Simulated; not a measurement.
Bi2Te3 quintuple layer monolayer in a perpendicular field. The cell holds 5 atoms: 3 Te and 2 Bi. Cell: a = 4.354 Å, b = 4.354 Å, c = 25.569 Å, α = 90.0°, β = 90.0°, γ = 120.0°. Vacuum lies along c. The calculation used plane-wave DFT, PBE-D3(BJ), built-in PAW (and 1 further level or step), with cutoff 420 eV, 12×12×1 k-mesh, smearing width 0.02585 eV, 1 layers, stack Bi2Te3 quintuple layer monolayer in one of its runs. The gap without field is 1.05 eV and the ionisation energy, upper face is 5.38 eV. The electron affinity, upper face is 4.32 eV and the equivalent conductor thickness, atoms held is 9.96 Å. It took 4 runs, 2 min in all on 4 threads of Intel Xeon Platinum 8488C (Sapphire Rapids), shared host (the runs of this entry). The induced dipole equals that of a perfect conductor 9.96 Å thick, while the outer atoms lie 7.57 Å apart; an out-of-plane ε follows only once a thickness t is chosen, by 1 − 1/ε = 9.96 Å / t. The gap stays within 0.01 eV of 1.05 eV over the fields run, up to 0.1 V/Å in size. The program's warnings: xc potential rough in thin density. Semilocal functionals give gaps that are too small, and excitons are not included. Spin-orbit coupling is left out, which matters for the bands of elements this heavy.

```xyz
5
Lattice="4.3536 0.0000 0.0000 -2.1768 3.7703 0.0000 0.0000 0.0000 25.5685" Properties=species:S:1:pos:R:3
Te    0.0000    2.5136    9.0000
Bi    2.1768    1.2568   10.7377
Te    0.0000    0.0000   12.7843
Bi    0.0000    2.5136   14.8309
Te    2.1768    1.2568   16.5685
```

[Logs are printed without paths, hosts, clocks, repeated set-up lines and the standing remarks that a program may print on its own settings, such as how far it seeks lower states.]

[Hosts, paths, dates, database ids (printed as entryN), source tags and the programs' standing remarks are cut or masked in the printed files.]

[Maps of the electrostatic potential energy from the program leave out the sawtooth potential of an applied field or a dipole correction, so their vacuum need not be flat; planar profiles and work functions include it.]
